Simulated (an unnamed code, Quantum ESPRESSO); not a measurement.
# Ta(110), 4 layers, one monolayer of F on longbridge sites against a metal electrode, part 2 of 6

Aim: potential against charge for Ta(110), 4 layers, one monolayer of F on longbridge sites facing a metal electrode, and the capacitance that follows.

Quantum ESPRESSO 7.5; plane-wave DFT, PBE, GBRV ultrasoft pseudopotentials; geometry by the unnamed code with PAW datasets.

So far. Step 2 (Geometry from the unnamed code): The relaxation lowers the energy by 5 meV an atom. Held were the atoms numbered 1 and 2; the forces quoted are those on the free ones.

### Step 3. Self-consistent run: charge -0.0232 e

ESM with bc3 puts vacuum below and a metal electrode at the cell's upper end, z = c/2, which holds the counter charge and sets the zero of potential. tot_charge counts missing electrons, so a negative value adds electrons. The energies and forces that the log prints for charged cells are not used here.

Level of this step: plane-wave DFT, PBE, GBRV ultrasoft pseudopotentials (Quantum ESPRESSO 7.5).

Input file q0.in:

```
&control
  prefix = 'q0'
  outdir = './out'
  pseudo_dir = './pseudo'
  calculation = 'scf'
  tprnfor = .true.
/
&system
  ibrav = 0
  nat = 5
  ntyp = 2
  ecutwfc = 40
  ecutrho = 200
  occupations = 'smearing'
  smearing = 'mv'
  degauss = 0.02
  assume_isolated = 'esm'
  esm_bc = 'bc3'
  tot_charge = -0.0232
/
&electrons
  conv_thr = 1e-08
  mixing_beta = 0.4
  electron_maxstep = 120
  mixing_mode = 'local-TF'
/
ATOMIC_SPECIES
  Ta  180.9479  ta_pbe_v1.uspp.F.UPF
  F   18.9984  f_pbe_v1.4.uspp.F.UPF
CELL_PARAMETERS angstrom
  2.34052344570000 -1.65500000000000 0.00000000000000
  2.34052344570000 1.65500000000000 0.00000000000000
  0.00000000000000 0.00000000000000 25.02157033720000
ATOMIC_POSITIONS crystal
  Ta  0.000000000000 0.000000000000 -0.120834572124
  Ta  0.500000000000 0.500000000000 -0.027294342124
  Ta  0.000000000000 0.000000000000 0.065994421090
  Ta  0.500000000000 0.500000000000 0.159249998255
  F   0.000000000000 0.000000000000 0.218606213433
K_POINTS automatic
  10 10 1 0 0 0
```

Started as:

```sh
OMP_NUM_THREADS=1 mpirun -n 4 pw.x -nk 4 -in q0.in > q0.out
```

The log of the run:

```text
Program PWSCF v.7.5 starts
[citation notice left out]

     Parallel version (MPI & OpenMP), running on       4 processor cores
     Number of MPI processes:                 4
     Threads/MPI process:                     1

     MPI processes distributed on     1 nodes
[...]
Current dimensions of program PWSCF are:
     Max number of different atomic species (ntypx) = 10
     Max number of k-points (npk) =  40000
     Max angular momentum in pseudopotentials (lmaxx) =  4
     Message from routine setup:
     using ibrav=0 with symmetry is DISCOURAGED, use correct ibrav instead

     K-points division:     npool     =       4
     Subspace diagonalization in iterative solution of the eigenvalue problem:
     a serial algorithm will be used

     G-vector sticks info
     --------------------
     sticks:   dense  smooth     PW     G-vecs:    dense   smooth      PW
     Sum         449     345    117                62397    44595    8361

     Using Slab Decomposition

     bravais-lattice index     =            0
     lattice parameter (alat)  =       5.4170  a.u.
     unit-cell volume          =    1308.1338 (a.u.)^3
     number of atoms/cell      =            5
     number of atomic types    =            2
     number of electrons       =        59.02
     number of Kohn-Sham states=           35
     kinetic-energy cutoff     =      40.0000  Ry
     charge density cutoff     =     200.0000  Ry
     scf convergence threshold =      1.0E-08
     mixing beta               =       0.4000
     number of iterations used =            8  local-TF  mixing
     Exchange-correlation=  SLA  PW   PBX  PBC
                           (   1   4   3   4   0   0   0)

     Effective Screening Medium Method
     =================================
     Boundary Conditions: Vacuum-Slab-Metal
     total charge in unit cell        =  -0.0232
     grid points for fit at edges     =        4

     celldm(1)=   5.416983  celldm(2)=   0.000000  celldm(3)=   0.000000
     celldm(4)=   0.000000  celldm(5)=   0.000000  celldm(6)=   0.000000

     crystal axes: (cart. coord. in units of alat)
               a(1) = (   0.816497  -0.577350   0.000000 )
               a(2) = (   0.816497   0.577350   0.000000 )
               a(3) = (   0.000000   0.000000   8.728828 )

     reciprocal axes: (cart. coord. in units 2 pi/alat)
               b(1) = (  0.612372 -0.866025  0.000000 )
               b(2) = (  0.612372  0.866025 -0.000000 )
               b(3) = ( -0.000000  0.000000  0.114563 )

     PseudoPot. # 1 for Ta read from file:
     ./pseudo/ta_pbe_v1.uspp.F.UPF
     Pseudo is Ultrasoft + core correction, Zval = 13.0
     Generated by new atomic code, or converted to UPF format
     Using radial grid of  921 points,  7 beta functions with:
                l(1) =   0
                l(2) =   0
                l(3) =   1
                l(4) =   1
                l(5) =   2
                l(6) =   2
                l(7) =   3
     Q(r) pseudized with  6 coefficients,  rinner =    1.300   1.300   1.300
                                                       1.300   1.300   1.300
                                                       1.300

     PseudoPot. # 2 for F  read from file:
     ./pseudo/f_pbe_v1.4.uspp.F.UPF
     Pseudo is Ultrasoft, Zval =  7.0
     Generated by new atomic code, or converted to UPF format
     Using radial grid of  799 points,  4 beta functions with:
                l(1) =   0
                l(2) =   0
                l(3) =   1
                l(4) =   1
     Q(r) pseudized with  8 coefficients,  rinner =    0.950   0.950   0.950

     atomic species   valence    mass     pseudopotential
     Ta               13.00   180.94790     Ta( 1.00)
     F                 7.00    18.99840     F ( 1.00)

      4 Sym. Ops. (no inversion) found

   Cartesian axes

     site n.     atom                  positions (alat units)
         1        Ta     tau(   1) = (   0.0000000   0.0000000  -1.0547442  )
         2        Ta     tau(   2) = (   0.8164966   0.0000000  -0.2382476  )
         3        Ta     tau(   3) = (   0.0000000   0.0000000   0.5760540  )
         4        Ta     tau(   4) = (   0.8164966   0.0000000   1.3900658  )
         5        F      tau(   5) = (   0.0000000   0.0000000   1.9081760  )

     number of k points=    31  Marzari-Vanderbilt smearing, width (Ry)=  0.0200
                       cart. coord. in units 2pi/alat
        k(    1) = (   0.0000000   0.0000000   0.0000000), wk =   0.0200000
        k(    2) = (   0.0612372   0.0866025   0.0000000), wk =   0.0800000
        k(    3) = (   0.1224745   0.1732051   0.0000000), wk =   0.0800000
        k(    4) = (   0.1837117   0.2598076   0.0000000), wk =   0.0800000
        k(    5) = (   0.2449490   0.3464102   0.0000000), wk =   0.0800000
        k(    6) = (  -0.3061862  -0.4330127   0.0000000), wk =   0.0400000
        k(    7) = (   0.1224745  -0.0000000   0.0000000), wk =   0.0400000
        k(    8) = (   0.1837117   0.0866025   0.0000000), wk =   0.0800000
        k(    9) = (   0.2449490   0.1732051   0.0000000), wk =   0.0800000
        k(   10) = (   0.3061862   0.2598076   0.0000000), wk =   0.0800000
[...]
k(   31) = (  -0.6123724   0.0000000   0.0000000), wk =   0.0200000

     Dense  grid:    62397 G-vectors     FFT dimensions: (  25,  25, 216)

     Smooth grid:    44595 G-vectors     FFT dimensions: (  24,  24, 192)

     Initial potential from superposition of free atoms

     starting charge      58.9956, renormalised to      59.0232

     negative rho (up, down):  3.762E-01 0.000E+00
     Starting wfcs are   56 randomized atomic wfcs

     Self-consistent Calculation

     iteration #  1     ecut=    40.00 Ry     beta= 0.40
     Davidson diagonalization with overlap
     ethr =  1.00E-02,  avg # of iterations =  1.1

     negative rho (up, down):  3.797E-01 0.000E+00

     total energy              =    -616.04626046 Ry
     estimated scf accuracy    <       4.78814584 Ry

     iteration #  2     ecut=    40.00 Ry     beta= 0.40
[...]
negative rho (up, down):  3.878E-01 0.000E+00

[...]
total energy              =    -615.90063874 Ry
     estimated scf accuracy    <       2.08985577 Ry

     iteration #  3     ecut=    40.00 Ry     beta= 0.40
[...]
total energy              =    -616.11459673 Ry
     estimated scf accuracy    <       0.01092153 Ry

     iteration #  9     ecut=    40.00 Ry     beta= 0.40
[...]
c_bands:  1 eigenvalues not converged
     c_bands:  1 eigenvalues not converged
[...]
negative rho (up, down):  3.909E-01 0.000E+00

[...]
total energy              =    -616.12210714 Ry
     estimated scf accuracy    <       0.08081379 Ry

     iteration # 10     ecut=    40.00 Ry     beta= 0.40
[...]
negative rho (up, down):  3.920E-01 0.000E+00

[...]
total energy              =    -616.11659349 Ry
     estimated scf accuracy    <       0.44288834 Ry

     iteration # 11     ecut=    40.00 Ry     beta= 0.40
[...]
negative rho (up, down):  3.943E-01 0.000E+00

[...]
total energy              =    -616.13308041 Ry
     estimated scf accuracy    <       0.07780510 Ry

     iteration # 12     ecut=    40.00 Ry     beta= 0.40
[...]
negative rho (up, down):  3.942E-01 0.000E+00

[...]
total energy              =    -616.13788570 Ry
     estimated scf accuracy    <       0.39402821 Ry

     iteration # 13     ecut=    40.00 Ry     beta= 0.40
[...]
negative rho (up, down):  3.932E-01 0.000E+00

[...]
total energy              =    -616.13572330 Ry
     estimated scf accuracy    <       0.41008567 Ry

     iteration # 14     ecut=    40.00 Ry     beta= 0.40
[...]
negative rho (up, down):  3.939E-01 0.000E+00

[...]
total energy              =    -616.13476787 Ry
     estimated scf accuracy    <       0.40139811 Ry

[...]
iteration # 30     ecut=    40.00 Ry     beta= 0.40
[...]
negative rho (up, down):  3.923E-01 0.000E+00

[...]
total energy              =    -616.11764713 Ry
     estimated scf accuracy    <       0.00000080 Ry

     iteration # 31     ecut=    40.00 Ry     beta= 0.40
[...]
negative rho (up, down):  3.924E-01 0.000E+00

[...]
total energy              =    -616.11761541 Ry
     estimated scf accuracy    <       0.00000049 Ry

     iteration # 32     ecut=    40.00 Ry     beta= 0.40
[...]
negative rho (up, down):  3.923E-01 0.000E+00

[...]
total energy              =    -616.11764305 Ry
     estimated scf accuracy    <       0.00000022 Ry

     iteration # 33     ecut=    40.00 Ry     beta= 0.40
[...]
negative rho (up, down):  3.923E-01 0.000E+00

[...]
total energy              =    -616.11765226 Ry
     estimated scf accuracy    <       0.00000008 Ry

     iteration # 34     ecut=    40.00 Ry     beta= 0.40
[...]
negative rho (up, down):  3.923E-01 0.000E+00

[...]
total energy              =    -616.11765042 Ry
     estimated scf accuracy    <       0.00000008 Ry

     iteration # 35     ecut=    40.00 Ry     beta= 0.40
[...]
negative rho (up, down):  3.924E-01 0.000E+00

[...]
total energy              =    -616.11762714 Ry
     estimated scf accuracy    <       0.00000003 Ry

     iteration # 36     ecut=    40.00 Ry     beta= 0.40
[...]
c_bands:  1 eigenvalues not converged
[...]
negative rho (up, down):  3.924E-01 0.000E+00

[...]
total energy              =    -616.11762176 Ry
     estimated scf accuracy    <       0.00000002 Ry

     iteration # 37     ecut=    40.00 Ry     beta= 0.40
[...]
c_bands:  1 eigenvalues not converged
[...]
negative rho (up, down):  3.924E-01 0.000E+00

[...]
End of self-consistent calculation

          k = 0.0000 0.0000 0.0000 (  5657 PWs)   bands (ev):

   -69.6990 -69.0038 -68.6262 -68.5588 -36.4310 -35.8638 -35.7547 -35.5723
   -35.2856 -35.1219 -34.9075 -34.8172 -34.7801 -34.6337 -34.6142 -34.5570
   -26.6859  -9.5422  -8.6262  -8.0126  -7.2673  -6.9593  -6.0500  -5.0471
    -3.1593  -2.6611  -1.8988  -1.8004  -1.5429  -1.0832  -0.9304  -0.7336
    -0.2561   0.8023   1.0661

          k = 0.0612 0.0866 0.0000 (  5639 PWs)   bands (ev):

   -69.6937 -68.9983 -68.6199 -68.5547 -36.4138 -35.9209 -35.7357 -35.6139
   -35.2994 -35.1508 -34.9487 -34.8859 -34.7519 -34.6939 -34.6421 -34.5900
   -26.6618  -9.3524  -8.3836  -8.1046  -7.1192  -6.9563  -5.7333  -4.8436
    -3.0498  -2.6094  -1.9322  -1.8876  -1.6552  -1.1751  -1.0679  -0.7849
    -0.1805   0.6105   1.2195

          k = 0.1225 0.1732 0.0000 (  5627 PWs)   bands (ev):

   -69.6795 -68.9841 -68.6032 -68.5442 -36.3698 -36.1020 -35.6936 -35.6768
   -35.3991 -35.2331 -35.0448 -34.9919 -34.8716 -34.7628 -34.6768 -34.6129
   -26.6008  -8.9440  -8.4968  -7.5295  -7.3497  -6.2999  -5.0086  -4.3778
    -2.8782  -2.5676  -2.2159  -2.0266  -1.8225  -1.6174  -1.5703  -0.4311
     0.0522   0.8224   1.4534

          k = 0.1837 0.2598 0.0000 (  5595 PWs)   bands (ev):

   -69.6620 -68.9665 -68.5819 -68.5318 -36.3532 -36.3137 -35.7202 -35.6688
   -35.5987 -35.3372 -35.2370 -35.0301 -34.9962 -34.8204 -34.6733 -34.6223
   -26.5288  -9.0056  -8.4500  -7.5212  -6.5027  -5.7050  -4.6555  -3.9932
    -2.8009  -2.6977  -2.3994  -2.1705  -1.9537  -1.8965  -1.6932  -0.0059
     0.8689   1.5202   1.6804

          k = 0.2449 0.3464 0.0000 (  5583 PWs)   bands (ev):

   -69.6478 -68.9522 -68.5638 -68.5224 -36.5512 -36.2797 -35.8061 -35.7433
   -35.6797 -35.4462 -35.3553 -35.0760 -34.9899 -34.8793 -34.6662 -34.6284
   -26.4729  -9.3215  -8.2403  -7.6195  -5.6584  -5.4707  -4.7433  -4.1420
    -2.8812  -2.7864  -2.7174  -2.5165  -1.8379  -1.4558  -0.7644   0.6577
     1.5294   1.8440   2.1311

          k =-0.3062-0.4330 0.0000 (  5582 PWs)   bands (ev):

   -69.6424 -68.9467 -68.5567 -68.5191 -36.6271 -36.2678 -35.8753 -35.7547
   -35.7147 -35.5001 -35.3672 -35.0847 -34.9740 -34.9145 -34.6633 -34.6310
   -26.4520  -9.4433  -8.1712  -7.6612  -5.4490  -5.3964  -4.6519  -4.3822
    -2.9266  -2.8913  -2.8350  -2.6599  -1.4699  -1.3404  -0.1220   0.8739
     1.7016   2.0157   2.3524

[...]
the Fermi energy is    -1.4460 ev

!    total energy              =    -616.11759048 Ry
     estimated scf accuracy    <          6.7E-09 Ry
     smearing contrib. (-TS)   =       0.00204595 Ry
     internal energy E=F+TS    =    -616.11963643 Ry

     The total energy is F=E-TS. E is the sum of the following terms:
     one-electron contribution =  -58215.67149412 Ry
     hartree contribution      =   29097.45561606 Ry
     xc contribution           =    -178.20501856 Ry
     ewald contribution        =   28680.30126020 Ry

     convergence has been achieved in  37 iterations

     negative rho (up, down):  3.924E-01 0.000E+00

     Forces acting on atoms (cartesian axes, Ry/au):

     atom    1 type  1   force =     0.00000000    0.00000000    0.01574876
     atom    2 type  1   force =     0.00000000    0.00000000   -0.01452167
     atom    3 type  1   force =     0.00000000    0.00000000   -0.00072900
     atom    4 type  1   force =     0.00000000    0.00000000   -0.00758595
     atom    5 type  2   force =     0.00000000    0.00000000    0.00731287

     Total force =     0.023884     Total SCF correction =     0.000258

[...]
=------------------------------------------------------------------------------=
   JOB DONE.
=------------------------------------------------------------------------------=
[...]
```

This step gave:

* Fermi energy: -1.446 eV
* vacuum line at the lower end of the cell, over the Fermi level: 4.813 eV
* slope of the potential above: -0.5425 eV/Å
* vacuum line at the upper end of the cell, over the Fermi level: 1.445 eV

The potential energy, planar mean oscillates, so the rows of the table below give means over windows of 2.26 Å about each position, cut where the curve ends. Its maxima inside the range that stand out by 2 % of the span (Å: eV): -1.9: -1.26, 0.5: -1.22, 2.8: -1.31, 5.0: -5.59, 6.8: 4.40. Its minima: -3.2: -7.91, -0.7: -7.70, 1.7: -7.61, 4.3: -9.05, 5.4: -7.64.

Electrostatic potential energy of an electron; zero at the Fermi level. The potential energy, planar mean by z; means over each step:

z (Å), potential energy, planar mean (eV) and a bar from the least value:
```
   -11.38       4.81 ##############################
    -9.12       4.81 ##############################
    -6.86       4.79 ##############################
    -4.60       1.13 #####################
    -2.34      -5.37 #####
    -0.08      -5.27 ######
     2.18      -5.32 #####
     4.44      -7.54 
     6.70       2.82 #########################
     8.96       3.37 ##########################
    11.22       2.15 ########################
```

The run needed 37 iterations to bring the estimated error under 1e-08 Ry.

Inside the slab this potential holds the local part of the pseudopotentials, which can be repulsive at the nuclei; only its value in the vacuum has a meaning of its own.

Gauss's law asks for a slope of 180.95 q/A = -0.542 eV/Å in the gap; the run gives -0.542.

(Continued in part 3 of 6.)

[Logs are printed without paths, hosts, clocks, repeated set-up lines and the standing remarks that a program may print on its own settings, such as how far it seeks lower states.]

[Hosts, paths, dates, database ids (printed as entryN), source tags and the programs' standing remarks are cut or masked in the printed files.]

[Maps of the electrostatic potential energy from the unnamed code leave out the sawtooth potential of an applied field or a dipole correction, so their vacuum need not be flat; planar profiles and work functions include it.]
